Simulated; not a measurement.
# Sr on Ru(0001): change of the work function, part 2 of 2

How does one ordered layer of Sr (hcp site) change the work function of Ru(0001), and what dipole does each adsorbate carry?

Plane-wave DFT, PBE, built-in PAW.

So far, work function, upper face (eV): step 2 (the clean slab) 5.03; step 3 (adsorbate added) 2.20; step 5 (the slab at 0.25 ML, atoms frozen) 2.20; step 6 (the substrate of the 0.25 ML cell alone) 5.06.

**9. The same run with other settings: efield.ramp_width = 0.15**

This step: plane-wave DFT, PBE, built-in PAW.

System of this step: Sr/Ru(0001). The cell holds 17 atoms: 16 Ru and 1 Sr. Cell: a = 5.400 Å, b = 5.400 Å, c = 27.601 Å, α = 90.0°, β = 90.0°, γ = 60.0°. Vacuum lies along c.

A run with a changed input: it repeats the earlier run at 0.25 ML with efield.ramp_width from 0.06 to 0.15; its output block differs too.

Input file input.yaml:

```yaml
crystal:
  lattice:
    - [5.4, 0.0, 0.0]
    - [2.7, 4.6765371804, 0.0]
    - [0.0, 0.0, 27.6005482272]
  atoms:
    - { symbol: Ru, position: [0.3333333333, 0.3333333333, 0.3260804795] }
    - { symbol: Ru, position: [0.0, 0.0, 0.4035572015] }
    - { symbol: Ru, position: [0.3333333333, 0.3333333333, 0.4817885489] }
    - { symbol: Ru, position: [0.0, 0.0, 0.5571338247] }
    - { symbol: Ru, position: [0.3333333333, 0.8333333333, 0.3260804795] }
    - { symbol: Ru, position: [0.0, 0.5, 0.4035572015] }
    - { symbol: Ru, position: [0.3333333333, 0.8333333333, 0.4817885489] }
    - { symbol: Ru, position: [0.0, 0.5, 0.5571338247] }
    - { symbol: Ru, position: [0.8333333333, 0.3333333333, 0.3260804795] }
    - { symbol: Ru, position: [0.5, 0.0, 0.4035572015] }
    - { symbol: Ru, position: [0.8333333333, 0.3333333333, 0.4817885489] }
    - { symbol: Ru, position: [0.5, 0.0, 0.5571338247] }
    - { symbol: Ru, position: [0.8333333333, 0.8333333333, 0.3260804795] }
    - { symbol: Ru, position: [0.5, 0.5, 0.4035572015] }
    - { symbol: Ru, position: [0.8333333333, 0.8333333333, 0.4817885489] }
    - { symbol: Ru, position: [0.5, 0.5, 0.5571338247] }
    - { symbol: Sr, position: [0.3333333333, 0.3333333333, 0.6739195205] }
kpoints:
  mp_grid: { grid: [7, 7, 1] }
hamiltonian:
  xc: pbe
scf:
  occupations: { method: fermi_dirac, width: 0.1 }
  convergence: { dr2_threshold: 1.0e-08 }
efield:
  axis: 3
  dipole_correction: true
  ramp_position: 0.97
  ramp_width: 0.15
relax:
  f_tol: 0.02
  max_steps: 60
  constraints: [{ sites: [0, 1, 4, 5, 8, 9, 12, 13] }]
output:
  bader: true
  dos: { projected: true, e_range: [-8, 4] }
  write_potential: true
  write_density: true
  volumetric_format: npy
```

The run is started by

```
> dft run input.yaml --threads 4 --pin off --max-ram 6144MiB --backend cpu --events-out ev --progress --plain --runs-dir out
```

Wall time 3.5 min (4 threads of Arm Neoverse V2, shared host); peak memory 2.8 GiB.

Step by step:

| step | energy less that of the first step (eV) | largest force component (eV/Å) |
| --- | --- | --- |
| 1 | 0.0000 | 1.1933 |
| 2 | -0.2436 | 1.0788 |
| 3 | -0.4390 | 0.7184 |
| 4 | -0.5347 | 0.1725 |
| 5 | -0.5426 | 0.0547 |
| 6 | -0.5430 | 0.0090 |

Forces are held to the 6 operations that the run works with; a distortion that breaks them can't arise in this run.

The atoms that moved most (Å):

| atom | dx | dy | dz | length |
| --- | --- | --- | --- | --- |
| Sr17 | 0.000 | 0.000 | -0.649 | 0.649 |
| Ru4 | 0.000 | 0.000 | 0.044 | 0.044 |
| Ru8 | -0.036 | 0.021 | 0.006 | 0.042 |
| Ru12 | 0.000 | -0.042 | 0.006 | 0.042 |
| Ru16 | 0.036 | 0.021 | 0.006 | 0.042 |
| Ru11 | 0.000 | -0.009 | -0.012 | 0.015 |
| Ru15 | 0.007 | 0.004 | -0.012 | 0.015 |
| Ru7 | -0.007 | 0.004 | -0.012 | 0.015 |

The relaxed structure:

```xyz
17
Lattice="5.4000 0.0000 0.0000 2.7000 4.6765 0.0000 0.0000 0.0000 27.6005" Properties=species:S:1:pos:R:3
Ru    2.7000    1.5588    9.0000
Ru    0.0000    0.0000   11.1384
Ru    2.7000    1.5588   13.3065
Ru    0.0000    0.0000   15.4215
Ru    4.0500    3.8971    9.0000
Ru    1.3500    2.3383   11.1384
Ru    4.0426    3.9014   13.2857
Ru    1.3139    2.3591   15.3830
Ru    5.4000    1.5588    9.0000
Ru    2.7000    0.0000   11.1384
Ru    5.4000    1.5503   13.2857
Ru    2.7000   -0.0417   15.3830
Ru    6.7500    3.8971    9.0000
Ru    4.0500    2.3383   11.1384
Ru    6.7574    3.9014   13.2857
Ru    4.0861    2.3591   15.3830
Sr    2.7000    1.5588   17.9513
```

Numbers from this step:

```yaml
energy_at_zero_smearing: -97596.2148 eV
work_function_upper_face: 2.201 eV
work_function_lower_face: 5.067 eV
dipole_along_the_normal: 0.4000 e·Å
step_between_the_vacuum_levels: -2.866 eV
```

The density of states has structure finer than the step of the table below, so its rows give means over 0.25 eV, whole bins alone (the curve runs from -8 to 1.98 eV). Peaks (eV: height): -4.090: 47.4, -2.890: 39.3, -2.650: 37.0, -2.080: 44.1, -1.980: 49.1, -1.470: 40.1, 1.050: 38.6.

Density of states against energy, zero at the Fermi level; means over each step:

energy (eV), density of states (states/eV a cell) and a bar:
```
    -7.75        0.0 
    -7.50        0.3 
    -7.25        0.9 #
    -7.00        0.9 #
    -6.75        1.0 #
    -6.50        1.1 #
    -6.25        2.0 ##
    -6.00        6.9 ######
    -5.75       17.3 ##############
    -5.50       18.3 ###############
    -5.25       22.3 ###################
    -5.00       19.1 ################
    -4.75       16.0 #############
    -4.50       24.4 ####################
    -4.25       21.1 ##################
    -4.00       19.2 ################
    -3.75       17.3 ##############
    -3.50       15.2 #############
    -3.25       13.9 ############
    -3.00       23.8 ####################
    -2.75       30.3 #########################
    -2.50       20.1 #################
    -2.25       27.4 #######################
    -2.00       36.0 ##############################
    -1.75       28.9 ########################
    -1.50       26.5 ######################
    -1.25       23.3 ###################
    -1.00       16.7 ##############
    -0.75       13.7 ###########
    -0.50       20.0 #################
    -0.25       21.6 ##################
     0.00       19.2 ################
     0.25       19.7 ################
     0.50       22.3 ###################
     0.75       18.3 ###############
     1.00       29.3 ########################
     1.25       28.1 #######################
     1.50       27.1 #######################
     1.75       16.3 ##############
```

Projected DOS per atom over height of the atomic layer and energy from the Fermi level. Layers: Ru4 Ru4 Ru4 Ru4 Sr from below.

Ten even steps from '_' (0.00 states/eV) to '@' (2.36 states/eV), each cell a mean:
```
--------__
**%%%%++__
**++++++::
++====++::
**----++::
**----++..
++----==..
##++++##..
@@****@@..
##++++%%__
******##__
--======__
========__
++**++++__
++++++++__
--****==__
::####--__
__--==..__
__________
__________
__________
__________
```
Columns: height of the atomic layer (Å) from 9 to 18.0 (not evenly spaced); rows upwards: energy from the Fermi level (eV) from -7.96 to 1.95.

| quantity | this run | earlier run | difference |
| --- | --- | --- | --- |
| work function, upper face (eV) | 2.201 | 2.200 | 2.2e-4 |
| work function, lower face (eV) | 5.067 | 5.067 | -1.5e-4 |
| dipole along the normal (e·Å) | 0.4000 | 0.4000 | -3.4e-5 |

Nothing in the table moves by 0.01 in its unit (for the dipole 0.5 % and 5e-5 e·Å).

**10. A changed input: efield.ramp_width = 0.15 and efield.amplitude = 0.02**

System of this step: Ru(0001). The cell holds 4 atoms: 4 Ru. Cell: a = 2.700 Å, b = 2.700 Å, c = 24.415 Å, α = 90.0°, β = 90.0°, γ = 60.0°. Vacuum lies along c.

Another changed input: it repeats the earlier run at 0 ML with efield.ramp_width from 0.06 to 0.15 and efield.amplitude to 0.02.

Input file input.yaml:

```yaml
crystal:
  lattice:
    - [2.7, 0.0, 0.0]
    - [1.35, 2.3382685902, 0.0]
    - [0.0, 0.0, 24.4152]
  atoms:
    - { symbol: Ru, position: [0.6666666667, 0.6666666667, 0.3686228251] }
    - { symbol: Ru, position: [0.0, 0.0, 0.4562076084] }
    - { symbol: Ru, position: [0.6666666667, 0.6666666667, 0.5437923916] }
    - { symbol: Ru, position: [0.0, 0.0, 0.6313771749] }
kpoints:
  mp_grid: { grid: [13, 13, 1] }
hamiltonian:
  xc: pbe
scf:
  occupations: { method: fermi_dirac, width: 0.1 }
  convergence: { dr2_threshold: 1.0e-08 }
efield:
  axis: 3
  dipole_correction: true
  ramp_position: 0.97
  ramp_width: 0.15
  amplitude: 0.02
relax:
  f_tol: 0.02
  max_steps: 60
  constraints: [{ sites: [0, 1] }]
output:
  write_potential: true
  write_density: true
  volumetric_format: npy
```

It took 9.2 s on 4 threads; peak memory 0.47 GiB; 35 s of CPU time.

The steps of the relaxation:

| step | energy less that of the first step (eV) | largest force component (eV/Å) |
| --- | --- | --- |
| 1 | 0.0000 | 0.5691 |
| 2 | -0.0125 | 0.2632 |
| 3 | -0.0158 | 0.0160 |

Forces are held to the 6 operations that the run works with; a distortion that breaks them can't arise in this run.

The atoms that moved most (Å):

| atom | dx | dy | dz | length |
| --- | --- | --- | --- | --- |
| Ru4 | 0.000 | 0.000 | -0.038 | 0.038 |
| Ru3 | 0.000 | 0.000 | 0.021 | 0.021 |

Final coordinates:

```xyz
4
Lattice="2.7000 0.0000 0.0000 1.3500 2.3383 0.0000 0.0000 0.0000 24.4152" Properties=species:S:1:pos:R:3
Ru    2.7000    1.5588    9.0000
Ru    0.0000    0.0000   11.1384
Ru    2.7000    1.5588   13.2976
Ru    0.0000    0.0000   15.3772
```

Numbers from this step:

| Property | Result |
| --- | --- |
| energy at zero smearing | -23512.6520 eV |
| dipole along the normal | 0.008071 e·Å |

| quantity | this run | earlier run | difference |
| --- | --- | --- | --- |
| dipole along the normal (e·Å) | 0.008071 | 0.001092 | 0.0070 |

The applied field differs between the two, so the dipoles differ in any case.

**11. Results**

| Property | Result |
| --- | --- |
| work function of the clean face | 5.03 eV |
| work function at 0.25 ML | 2.20 eV |
| dipole per adsorbate at 0.25 ML, positive end outwards | 1.90 D |
| step of the potential from the moved charge at 0.25 ML, upper less lower side, atoms held | -2.84 eV |

Sr lowers the work function of Ru(0001) at the lowest coverage, by 2.83 eV: the adsorbate layer has its positive end outwards. One coverage alone was completed, so no trend follows. The slab has 4 layers, at the tabulated experimental lattice constant, one starting site was run, and quantum-size effects of a slab this thin can reach one or two tenths of an eV.

[Logs are printed without paths, hosts, clocks, repeated set-up lines and the standing remarks that a program may print on its own settings, such as how far it seeks lower states.]

[Hosts, paths, dates, database ids (printed as entryN), source tags and the programs' standing remarks are cut or masked in the printed files.]

[Maps of the electrostatic potential energy from the program leave out the sawtooth potential of an applied field or a dipole correction, so their vacuum need not be flat; planar profiles and work functions include it.]

[The density of states shown here was stored with 400 of the rows of the run's finer table, so its peaks can read low, often by over a quarter, or be missed, and its means over a window can be off by a tenth or more.]
